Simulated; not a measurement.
# H2O on Al(111), ontop start, 2x2 cell: photoemission fingerprints, part 2 of 4

Wanted: core-level shifts and unfolded surface bands for H2O on Al(111), ontop start, 2x2 cell.

DFT, PBE, plane-wave PAW, default files, scalar-relativistic.

So far, work function, upper face (eV): step 2 (the clean face) 4.02.

## Step 3: Relaxing the atoms

System of this step: Al16H2O. The cell holds 19 atoms: 2 H, 1 O and 16 Al. Cell: a = 5.713 Å, b = 5.713 Å, c = 24.497 Å, α = 90.0°, β = 90.0°, γ = 60.0°. It derives from Al. How the cell was made: adsorbate; added: H2O; site: ontop; coverage 0.25 monolayer; cell: 2x2; on one face. Regions: ad, 3 atoms (2 H and 1 O); L1, 4 atoms (4 Al); L2, 4 atoms (4 Al); L3, 4 atoms (4 Al); rest, 4 atoms (4 Al). Vacuum lies along c.

Levels and vacuum steps follow bond lengths, so the atoms are relaxed first. 8 atoms are held to stand for the bulk. A dipole correction cancels the field between unlike faces.

Input file input.yaml:

```yaml
crystal:
  lattice:
    - [5.713422792, 0.0, 0.0]
    - [2.856711396, 4.9479692804, 0.0]
    - [0.0, 0.0, 24.4974852626]
  atoms:
    - { symbol: H, position: [0.085787975, 0.101051557, 0.693846127] }
    - { symbol: H, position: [0.818767118, 0.101051557, 0.693846127] }
    - { symbol: O, position: [0.002475835, 0.0, 0.683640998] }
    - { symbol: Al, position: [0.0, 0.0, 0.591794836] }
    - { symbol: Al, position: [0.5, 0.0, 0.591794836] }
    - { symbol: Al, position: [0.0, 0.5, 0.591794836] }
    - { symbol: Al, position: [0.5, 0.5, 0.591794836] }
    - { symbol: Al, position: [0.833333333, 0.333333333, 0.496581181] }
    - { symbol: Al, position: [0.333333333, 0.333333333, 0.496581181] }
    - { symbol: Al, position: [0.833333333, 0.833333333, 0.496581181] }
    - { symbol: Al, position: [0.333333333, 0.833333333, 0.496581181] }
    - { symbol: Al, position: [0.166666667, 0.166666667, 0.401367527] }
    - { symbol: Al, position: [0.666666667, 0.166666667, 0.401367527] }
    - { symbol: Al, position: [0.166666667, 0.666666667, 0.401367527] }
    - { symbol: Al, position: [0.666666667, 0.666666667, 0.401367527] }
    - { symbol: Al, position: [0.0, 0.0, 0.306153873] }
    - { symbol: Al, position: [0.5, 0.0, 0.306153873] }
    - { symbol: Al, position: [0.0, 0.5, 0.306153873] }
    - { symbol: Al, position: [0.5, 0.5, 0.306153873] }
kpoints:
  mp_grid: { grid: [6, 6, 1] }
scf:
  occupations: { method: fermi_dirac, width: 0.05 }
  n_extra_bands: 15
hamiltonian:
  xc: pbe
  pseudopotentials: { kind: paw }
output:
  forces: true
  write_potential: true
  volumetric_format: []
efield:
  axis: 3
  dipole_correction: true
relax:
  f_tol: 0.03
  max_steps: 45
  constraints: [{ sites: [11, 12, 13, 14, 15, 16, 17, 18] }]
```

Run with:

```sh
dft run input.yaml --threads 4 --pin off --max-ram 12288MiB --backend cpu --events-out ev --progress --plain --runs-dir out
```

Numbers of over 12 decimals in the logs are rounded to 6 here.

The program printed:

```text
[...]
Crystal: 19 atoms, lattice volume = 692.540 Å³
Basis set: ecut = 420 eV, 13593 PW (Γ), exchange–correlation on 80×80×360 points (8 copies of the dense FFT grid, shifted against one another)
Bands: 43, of which v1, the nominal top of the filled ones, is band 28 counted from 1 (27 counted from 0)
Symmetry: 1 space group operations
[...]
k-points: 20 of 36 (time reversal used)
[...]
SCF iter   1: F=—  HF=-9196.411980 eV  |F-HF|=—  |Δ(HF+E_count)|=         —  Δρ=1.59e-3  dr2=7.40e-2  ethr=1.77e-3  p=0.129 e·Å  D=3.37e-2 V/Å  ΔV_dip=-0.82 eV  dr2_dipole=5.28e-3  V_vac-E_F(+/−)=3.13/3.95 eV  ⟨swp⟩=13.1  Hψ=6106  notcnv=0  defer=16
[...]
SCF iter   6: F=-9196.405604 eV  HF=-9196.405606 eV  |F-HF|=2.33e-6  |Δ(HF+E_count)|=   6.67e-7  Δρ=1.23e-5  dr2=3.21e-6  ethr=4.02e-8  p=0.201 e·Å  D=5.25e-2 V/Å  ΔV_dip=-1.29 eV  dr2_dipole=1.10e-6  V_vac-E_F(+/−)=2.78/4.07 eV  ⟨swp⟩=13.2  Hψ=8300  notcnv=0
SCF 1 converged in 6 iterations: F = -9196.405604 eV  dr2 = 3.21e-6
[...]
relax step   1: F+E_penalty+E_count = -9196.40560399 eV  Δ(F+E_penalty+E_count) = +0.000e0 eV  max|allowed force component| = 1.835e0 eV/Å  Δτ_max = 0.0000 Å  (6 SCF iters, dr2 threshold 2.25e-5 eV, accepted)
[...]
SCF iter   5: F=-9196.495694 eV  HF=-9196.495708 eV  |F-HF|=1.42e-5  |Δ(HF+E_count)|=   5.57e-6  Δρ=2.60e-5  dr2=1.95e-5  ethr=1.79e-7  p=0.185 e·Å  D=4.82e-2 V/Å  ΔV_dip=-1.18 eV  dr2_dipole=7.55e-6  V_vac-E_F(+/−)=2.87/4.05 eV  ⟨swp⟩=12.6  Hψ=7922  notcnv=0
SCF 2 converged in 5 iterations: F = -9196.495694 eV  dr2 = 1.95e-5
[...]
relax step   2: F+E_penalty+E_count = -9196.49569422 eV  Δ(F+E_penalty+E_count) = -9.009e-2 eV  max|allowed force component| = 5.096e-1 eV/Å  Δτ_max = 0.1186 Å  (5 SCF iters, dr2 threshold 1.00e-4 eV, accepted)
SCF iter   1: F=—  HF=-9196.502409 eV  |F-HF|=—  |Δ(HF+E_count)|=         —  Δρ=5.00e-3  dr2=6.12e-2  ethr=1.85e-3  p=0.185 e·Å  D=4.82e-2 V/Å  ΔV_dip=-1.18 eV  dr2_dipole=7.08e-3  V_vac-E_F(+/−)=2.87/4.06 eV  ⟨swp⟩=4.0  Hψ=2906  notcnv=0  defer=35
[...]
SCF iter   5: F=-9196.505721 eV  HF=-9196.505725 eV  |F-HF|=3.94e-6  |Δ(HF+E_count)|=   6.09e-6  Δρ=3.37e-5  dr2=1.06e-5  ethr=2.90e-8  p=0.155 e·Å  D=4.05e-2 V/Å  ΔV_dip=-0.99 eV  dr2_dipole=1.88e-6  V_vac-E_F(+/−)=3.06/4.05 eV  ⟨swp⟩=12.3  Hψ=7916  notcnv=0
SCF 3 converged in 5 iterations: F = -9196.505721 eV  dr2 = 1.06e-5
[...]
relax step   3: F+E_penalty+E_count = -9196.50572077 eV  Δ(F+E_penalty+E_count) = -1.003e-2 eV  max|allowed force component| = 1.796e-1 eV/Å  Δτ_max = 0.1376 Å  (5 SCF iters, dr2 threshold 1.62e-5 eV, accepted)
[...]
relax step   4: F+E_penalty+E_count = -9196.50772988 eV  Δ(F+E_penalty+E_count) = -2.009e-3 eV  max|allowed force component| = 4.802e-2 eV/Å  Δτ_max = 0.0322 Å  (5 SCF iters, dr2 threshold 2.49e-6 eV, accepted)
SCF iter   1: F=—  HF=-9196.508460 eV  |F-HF|=—  |Δ(HF+E_count)|=         —  Δρ=1.21e-3  dr2=2.92e-3  ethr=6.94e-5  p=0.155 e·Å  D=4.06e-2 V/Å  ΔV_dip=-0.99 eV  dr2_dipole=5.35e-5  V_vac-E_F(+/−)=3.06/4.05 eV  ⟨swp⟩=2.9  Hψ=2033  notcnv=0  defer=59
[...]
SCF iter   6: F=-9196.508466 eV  HF=-9196.508466 eV  |F-HF|=1.38e-9  |Δ(HF+E_count)|=   1.88e-7  Δρ=1.64e-6  dr2=3.55e-8  ethr=1.79e-10  p=0.156 e·Å  D=4.07e-2 V/Å  ΔV_dip=-1.00 eV  dr2_dipole=7.72e-9  V_vac-E_F(+/−)=3.06/4.06 eV  ⟨swp⟩=11.1  Hψ=6374  notcnv=0
SCF 5 converged in 6 iterations: F = -9196.508466 eV  dr2 = 3.55e-8
relax step   5: F+E_penalty+E_count = -9196.50846592 eV  Δ(F+E_penalty+E_count) = -7.360e-4 eV  max|allowed force component| = 2.840e-2 eV/Å  Δτ_max = 0.0308 Å  (6 SCF iters, accepted)
NSCF: frozen V_eff on 20 k-points
[...]
WARN: The output density's exchange-correlation potential varies sharply where the density is thin. Do not read a vacuum level from v_tot or v_xc, or from such a field of the output density. On a cell that repeats whose density bears no net charge and no dipole along the vacuum's axis use v_es (v_loc + v_h of the components); under efield.dipole_correction with no amplitude use v_es + v_field, which holds any externa [...]
SCF converged after 6 iterations
Free energy (F): -9196.508466 eV
[...]
Internal energy: -9196.453981 eV  (E = F + TS)
E sigma→0 (E₀):  -9196.481223 eV
Entropy (-TS):   -0.054485 eV (-2.868 meV/atom)
Fermi energy:    1.100918 eV
Dipole field:    D = 0.040774 V/Å  (p = 0.156050 e·Å, saw-weighted, corrected)
Work function:   Φ+ = 3.0581 eV   Φ− = 4.0569 eV
[...]
--- Forces (eV/Å), atoms counted from 1 ---
  atom   1  H      0.02460447     0.00601789     0.00950065
  atom   2  H     -0.02840013     0.00903184     0.00569723
  atom   3  O      0.00935643    -0.01101574    -0.02624230
  atom   4  Al    -0.00153901    -0.00103484     0.01051769
  atom   5  Al    -0.00340405     0.00131482    -0.00090163
  atom   6  Al    -0.00151759    -0.00347936    -0.00266890
  atom   7  Al     0.00002300    -0.00014788    -0.00222518
  atom   8  Al     0.00040000    -0.00335301     0.00245058
  atom   9  Al    -0.00061118     0.00060527    -0.00090242
  atom  10  Al     0.00181116     0.00118547    -0.00019254
  atom  11  Al    -0.00123319     0.00134811     0.00127497
  atom  12  Al    -0.02301433    -0.00106164     0.02817505
  atom  13  Al     0.02320679    -0.00143385     0.02700053
  atom  14  Al    -0.00008452     0.01358412     0.00007051
  atom  15  Al     0.00015339    -0.01113404     0.07968755
  atom  16  Al    -0.00080371    -0.01230656    -0.06745953
  atom  17  Al     0.00099850    -0.04218470    -0.01079126
  atom  18  Al    -0.02408393     0.02749196    -0.02675286
  atom  19  Al     0.02410759     0.02639698    -0.02620928
  max |Σ_I F_I| component: 1.75e-4 eV/Å
--- Band table (eV; the first three rows and the last of 20) ---
  k-point 0: bands = [... 24 lower, -0.8529, -0.8485, -0.7023, 0.4965, 0.9648, 0.9767, 1.1639, 1.1951, ... 11 higher]
  k-point 1: bands = [... 24 lower, -0.2957, -0.0766, -0.0035, 0.3809, 0.4547, 0.7335, 0.9925, 1.6892, ... 11 higher]
  k-point 2: bands = [... 24 lower, 0.1268, 0.2585, 0.7783, 1.1492, 1.3625, 1.4498, 1.7569, 1.9946, ... 11 higher]
  k-point 19: bands = [... 24 lower, 0.5973, 0.6346, 1.4360, 1.4644, 1.6639, 1.6897, 1.8648, 1.8988, ... 11 higher]
--- Relaxed structure (5 steps of the walk, 5 accepted, 0 SCFs on fresh bases) ---
  F+E_penalty+E_count = -9196.50846592 eV   max|allowed force component| = 2.840e-2 eV/Å
  atoms:
    - { symbol: H, position: [0.064832, 0.145832, 0.691508] }
    - { symbol: H, position: [0.789438, 0.152704, 0.691431] }
    - { symbol: O, position: [-0.015528, 0.030110, 0.686779] }
    - { symbol: Al, position: [0.00228817, -0.00473891, 0.596726] }
    - { symbol: Al, position: [0.498347, 0.00346862, 0.590568] }
    - { symbol: Al, position: [-6.451623088993275e-5, 0.500847, 0.590008] }
    - { symbol: Al, position: [0.499305, 0.500878, 0.590049] }
    - { symbol: Al, position: [0.834993, 0.330024, 0.495968] }
    - { symbol: Al, position: [0.333296, 0.333529, 0.495520] }
    - { symbol: Al, position: [0.833825, 0.834444, 0.495470] }
    - { symbol: Al, position: [0.331755, 0.834450, 0.495492] }
    - { symbol: Al, position: [0.166666667, 0.166667, 0.401368] }
    - { symbol: Al, position: [0.666666667, 0.166667, 0.401368] }
    - { symbol: Al, position: [0.166666667, 0.666667, 0.401368] }
    - { symbol: Al, position: [0.666666667, 0.666667, 0.401368] }
    - { symbol: Al, position: [0.0, 0.0, 0.306153873] }
    - { symbol: Al, position: [0.5, 0.0, 0.306153873] }
    - { symbol: Al, position: [-5.551115123125783e-17, 0.500000, 0.306153873] }
    - { symbol: Al, position: [0.5, 0.500000, 0.306153873] }
```

Elapsed: 47 s, on 4 threads of Intel Xeon Platinum 8375C at 2.90GHz (Ice Lake), shared host; peak memory 1.4 GiB.

Relaxation path:

```tsv
step	energy less that of the first step (eV)	largest force component (eV/Å)
1	0.0000	1.8346
2	-0.0901	0.5096
3	-0.1001	0.1796
4	-0.1021	0.0480
5	-0.1029	0.0284
```

The atoms that moved most (Å):

```tsv
atom	dx	dy	dz	length
H2	-0.020	0.256	-0.059	0.263
H1	0.008	0.222	-0.057	0.229
O3	-0.017	0.149	0.077	0.168
Al4	0.000	-0.023	0.121	0.123
Al6	0.002	0.004	-0.044	0.044
Al7	-0.001	0.004	-0.043	0.043
Al5	0.000	0.017	-0.030	0.035
Al10	0.006	0.005	-0.027	0.028
```

The relaxed structure:

```cif
data_structure
_symmetry_space_group_name_H-M 'P 1'
_symmetry_Int_Tables_number 1
_cell_length_a 5.7134
_cell_length_b 5.7134
_cell_length_c 24.4975
_cell_angle_alpha 90.000
_cell_angle_beta 90.000
_cell_angle_gamma 60.000
_cell_volume 692.54
loop_
_atom_site_label
_atom_site_type_symbol
_atom_site_fract_x
_atom_site_fract_y
_atom_site_fract_z
_atom_site_occupancy
H1 H 0.06483 0.14583 0.69151 1
H2 H 0.78944 0.15270 0.69143 1
O3 O 0.98447 0.03011 0.68678 1
Al4 Al 0.00229 0.99526 0.59673 1
Al5 Al 0.49835 0.00347 0.59057 1
Al6 Al 0.99994 0.50085 0.59001 1
Al7 Al 0.49931 0.50088 0.59005 1
Al8 Al 0.83499 0.33002 0.49597 1
Al9 Al 0.33330 0.33353 0.49552 1
Al10 Al 0.83382 0.83444 0.49547 1
Al11 Al 0.33175 0.83445 0.49549 1
Al12 Al 0.16667 0.16667 0.40137 1
Al13 Al 0.66667 0.16667 0.40137 1
Al14 Al 0.16667 0.66667 0.40137 1
Al15 Al 0.66667 0.66667 0.40137 1
Al16 Al 0.00000 0.00000 0.30615 1
Al17 Al 0.50000 0.00000 0.30615 1
Al18 Al 0.00000 0.50000 0.30615 1
Al19 Al 0.50000 0.50000 0.30615 1
```

Numbers from this step:

```yaml
free_energy: -9196.5085 eV
energy_at_zero_smearing: -9196.4812 eV
smearing_term_ts: 0.05448 eV
fermi_energy: 1.101 eV
symmetry_operations: 1
work_function_upper_face: 3.059 eV
work_function_lower_face: 4.056 eV
```

The relaxation ends 5.4 meV an atom lower, with a largest force component of 0.028 eV/Å on the free atoms. For the work function, upper face, step 2 gave 4.02 eV; this run, with 19 atoms, gives 3.06 eV (-24 %).

## Step 4: Bands by layer

The main run: bands along the zone's path, each state's share in the top and middle regions, the DOS and the planar potential. The cell holds 4 small cells, so the bands are unfolded.

Input file input.yaml:

```yaml
crystal:
  lattice:
    - [5.713422792, 0.0, 0.0]
    - [2.856711396, 4.9479692804, 0.0]
    - [0.0, 0.0, 24.4974852626]
  atoms:
    - { symbol: H, position: [0.0648319772, 0.1458315319, 0.6915082535] }
    - { symbol: H, position: [0.7894382483, 0.1527040792, 0.6914311589] }
    - { symbol: O, position: [-0.0155282817, 0.0301104741, 0.6867788275] }
    - { symbol: Al, position: [0.0022881736, -0.0047389143, 0.5967259257] }
    - { symbol: Al, position: [0.4983465785, 0.0034686191, 0.590567748] }
    - { symbol: Al, position: [-6.45162e-05, 0.5008471127, 0.5900081046] }
    - { symbol: Al, position: [0.4993052117, 0.500877902, 0.5900485152] }
    - { symbol: Al, position: [0.8349933863, 0.330023875, 0.4959682563] }
    - { symbol: Al, position: [0.3332958831, 0.33352886, 0.4955197289] }
    - { symbol: Al, position: [0.8338248599, 0.8344440347, 0.4954704689] }
    - { symbol: Al, position: [0.3317548241, 0.8344500865, 0.495492134] }
    - { symbol: Al, position: [0.166666667, 0.166666667, 0.401367527] }
    - { symbol: Al, position: [0.666666667, 0.166666667, 0.401367527] }
    - { symbol: Al, position: [0.166666667, 0.666666667, 0.401367527] }
    - { symbol: Al, position: [0.666666667, 0.666666667, 0.401367527] }
    - { symbol: Al, position: [0.0, 0.0, 0.306153873] }
    - { symbol: Al, position: [0.5, 0.0, 0.306153873] }
    - { symbol: Al, position: [0.0, 0.5, 0.306153873] }
    - { symbol: Al, position: [0.5, 0.5, 0.306153873] }
kpoints:
  mp_grid: { grid: [12, 12, 1] }
scf:
  occupations: { method: fermi_dirac, width: 0.05 }
  n_extra_bands: 20
hamiltonian:
  xc: pbe
  pseudopotentials: { kind: paw }
output:
  forces: true
  write_potential: true
  volumetric_format: []
  dos:
    projected:
      site_lists:
        adsorbate: [0, 1, 2]
        layer_1: [3, 4, 5, 6]
        layer_2: [7, 8, 9, 10]
        layer_3: [11, 12, 13, 14]
        other_layers: [15, 16, 17, 18]
    de: 0.05
    e_range: [-30, 12]
    method: { smearing: { sigma: 0.15, scheme: gaussian } }
  eigenstates:
    kpoints:
      - [0.33333333, -0.33333333, 0.0]
      - [0.25, -0.375, 0.0]
      - [0.16666667, -0.41666667, 0.0]
      - [0.08333333, -0.45833333, 0.0]
      - [0.0, 0.5, 0.0]
      - [-0.08333333, 0.45833333, 0.0]
      # [... 29 more points ...]
      - [0.25, 0.5, 0.0]
      - [0.29166667, -0.41666667, 0.0]
    e_range: [-8.0, 4.0]
    unfold:
      supercell_matrix: [[2, 0, 0], [0, 2, 0], [0, 0, 1]]
      layers:
        axis: 3
        edges: [0.142872, 0.424893, 0.424993, 0.573183, 0.573283, 0.854789]
efield:
  axis: 3
  dipole_correction: true
```

The program printed:

```text
[...]
Crystal: 19 atoms, lattice volume = 692.540 Å³
Basis set: ecut = 420 eV, 13593 PW (Γ), exchange–correlation on 80×80×360 points (8 copies of the dense FFT grid, shifted against one another)
Bands: 48, of which v1, the nominal top of the filled ones, is band 28 counted from 1 (27 counted from 0)
Symmetry: 1 space group operations
[...]
k-points: 74 of 144 (time reversal used)
[...]
SCF iter   1: F=—  HF=-9196.533869 eV  |F-HF|=—  |Δ(HF+E_count)|=         —  Δρ=1.57e-3  dr2=1.05e-1  ethr=1.77e-3  p=0.100 e·Å  D=2.60e-2 V/Å  ΔV_dip=-0.64 eV  dr2_dipole=1.38e-2  V_vac-E_F(+/−)=3.28/3.92 eV  ⟨swp⟩=11.2  Hψ=23838  notcnv=0  defer=289
[...]
SCF iter   8: F=-9196.526071 eV  HF=-9196.526071 eV  |F-HF|=1.31e-10  |Δ(HF+E_count)|=   2.95e-8  Δρ=5.29e-7  dr2=8.68e-9  ethr=1.79e-10  p=0.156 e·Å  D=4.08e-2 V/Å  ΔV_dip=-1.00 eV  dr2_dipole=1.96e-9  V_vac-E_F(+/−)=3.05/4.04 eV  ⟨swp⟩=38.3  Hψ=36397  notcnv=0
SCF 1 converged in 8 iterations: F = -9196.526071 eV  dr2 = 8.68e-9
[...]
efield: sawtooth ramp at fractional position 0.9488 (kept from the solve that this one continues, or follows in the run), width 0.1000; the density the first Hamiltonian is built on has a dipole p = 0.156 e·Å; the dipole correction subtracts the counter field D = 4.08e-2 V/Å, which shifts the + side's vacuum level by -1.00 eV against the − side's; the planar-averaged density in the ramp window peaks in size at 4.9e-6 e/Å³
[...]
SCF converged after 8 iterations
Free energy (F): -9196.526071 eV
[...]
Internal energy: -9196.473861 eV  (E = F + TS)
E sigma→0 (E₀):  -9196.499966 eV
Entropy (-TS):   -0.052210 eV (-2.748 meV/atom)
Fermi energy:    1.115742 eV
Dipole field:    D = 0.040755 V/Å  (p = 0.155979 e·Å, saw-weighted, corrected)
Work function:   Φ+ = 3.0461 eV   Φ− = 4.0445 eV
[...]
--- Forces (eV/Å), atoms counted from 1 ---
  atom   1  H      0.02105874     0.00541718     0.01046022
  atom   2  H     -0.02484446     0.00823312     0.00665377
  atom   3  O      0.00943884    -0.00737327    -0.01220745
  atom   4  Al    -0.00162074    -0.00913044     0.05449339
  atom   5  Al    -0.00318821    -0.00093380     0.02734365
  atom   6  Al     0.00402213     0.00144804     0.02520498
  atom   7  Al    -0.00555712     0.00451526     0.02512698
  atom   8  Al     0.00037453    -0.00313702     0.00174565
  atom   9  Al    -0.00056186     0.00166957     0.01116812
  atom  10  Al     0.00405597     0.00037127     0.00072284
  atom  11  Al    -0.00355085     0.00051443     0.00189404
  atom  12  Al    -0.03231798    -0.00887121     0.01638554
  atom  13  Al     0.03249547    -0.00928253     0.01541247
  atom  14  Al    -0.00008789     0.02811714    -0.01066449
  atom  15  Al     0.00012799    -0.00953925     0.09276948
  atom  16  Al    -0.00066181    -0.01285287    -0.10116579
  atom  17  Al     0.00080041    -0.01323656    -0.04809111
  atom  18  Al     0.00296373     0.01243879    -0.05893858
  atom  19  Al    -0.00294687     0.01164524    -0.05833778
  max |Σ_I F_I| component: 2.41e-5 eV/Å
--- Band table (eV; the first three rows and the last of 74) ---
  k-point 0: bands = [... 24 lower, -0.8608, -0.8565, -0.7067, 0.4935, 0.9619, 0.9739, 1.1613, 1.1926, ... 16 higher]
  k-point 1: bands = [... 24 lower, -0.5711, -0.5081, -0.1457, 0.3083, 0.5218, 0.6468, 0.8540, 1.5571, ... 16 higher]
  k-point 2: bands = [... 24 lower, -0.2999, -0.0834, -0.0089, 0.3774, 0.4509, 0.7309, 0.9857, 1.6839, ... 16 higher]
  k-point 73: bands = [... 24 lower, 0.5857, 0.6234, 1.4304, 1.4600, 1.6574, 1.6820, 1.8601, 1.8962, ... 16 higher]
```

Run time: 93 s. Hardware: 4 threads; peak memory 2.5 GiB.

This step gave:

```
free energy                                    : -9196.5261 eV
energy at zero smearing                        : -9196.5000 eV
smearing term TS                               : 0.05221 eV
Fermi energy                                   : 1.116 eV
share of occupied states in no projected shell : 0.0147 of the occupied states in the window
DOS at the Fermi level                         : 6.637 states/eV/cell
work function, upper face                      : 3.046 eV
work function, lower face                      : 4.045 eV
```

A(k,E), total over k along the path and E. Zero: Fermi level.

Values in eV⁻¹, 12 rows by 16 columns, each cell a mean:
```
1.64 0.94 1.47 1.74 0.81 0.67 0.98 0.87 0.53 1.12 1.04 0.72 1.13 2.02 1.76 0.96
1.31 1.53 1.57 0.84 0.29 0.89 0.90 0.93 0.71 0.45 1.10 0.72 0.77 0.55 1.39 2.03
1.28 1.68 1.94 0.65 0.53 0.14 0.17 0.15 0.15 0.88 0.82 0.98 0.51 0.55 1.43 1.03
1.07 1.65 1.28 0.08 0.49 0.84 0.51 0.64 0.87 0.18 1.05 0.99 1.39 1.61 1.23 0.87
1.69 1.99 0.41 0.49 0.08 0.17 0.53 0.40 0.11 0.13 0.92 1.13 0.61 0.25 1.21 2.12
2.62 1.35 0.47 0.57 0.45 0.07 0.06 0.06 0.09 0.75 0.28 1.05 0.92 1.44 1.23 2.18
2.45 0.57 0.55 0.14 0.58 0.84 0.41 0.59 0.89 0.23 0.44 1.05 1.19 0.74 1.40 2.37
0.80 0.70 0.29 0.68 0.10 0.19 0.63 0.44 0.12 0.30 0.62 0.73 1.80 2.00 1.78 1.29
0.29 0.76 0.69 0.32 0.71 0.15 0.08 0.10 0.39 0.72 0.29 0.66 1.74 2.00 1.20 0.11
0.16 0.89 0.64 0.51 0.36 0.80 0.73 0.77 0.63 0.29 0.68 0.79 0.67 0.29 0.12 0.13
0.14 0.52 0.88 0.78 0.44 0.44 0.56 0.52 0.39 0.64 0.75 1.01 0.22 0.19 0.19 0.15
0.14 0.16 0.95 0.64 0.82 0.50 0.29 0.33 0.72 0.65 0.85 0.62 0.17 0.16 0.13 0.12
```
Columns: k along the path (Å⁻¹) from 0 to 3.47; rows upwards: E (eV) from -7.7 to 2.97.

A(k,E), top over k along the path and E. Zero: Fermi level.

Ten even steps from '0' (0.01 eV⁻¹) to '9' (0.81 eV⁻¹), each cell a mean:
```
262246473367777314422311147632
752443228411211276343105644216
516433001784237930131222111477
244342300027984100113130002552
253431130000000002330240001332
322520014100000033002403577413
245120001431013420013216532221
823212000024543100002241100169
253002100000000000032330001552
342300210000000000210132244432
732120031000000002100313344127
121011002200000131002214421242
213002000243233300012141002522
011301200001210000130122454111
011110220000000001300114310100
002120022000000013101220111000
000112002310001231013111110000
111112210133433210031221110011
012343322211111222332210011210
110122331123433212423322221011
001122133000000014111000000010
221123313432223442232223222112
```
Columns: k along the path (Å⁻¹) from 0 to 3.47; rows upwards: E (eV) from -7.7 to 2.97.

(Part 2 of 4 ends here.)

[Logs are printed without paths, hosts, clocks, repeated set-up lines and the standing remarks that a program may print on its own settings, such as how far it seeks lower states.]

[Hosts, paths, dates, database ids (printed as entryN), source tags and the programs' standing remarks are cut or masked in the printed files.]

[Maps of the electrostatic potential energy from the program leave out the sawtooth potential of an applied field or a dipole correction, so their vacuum need not be flat; work functions include it.]
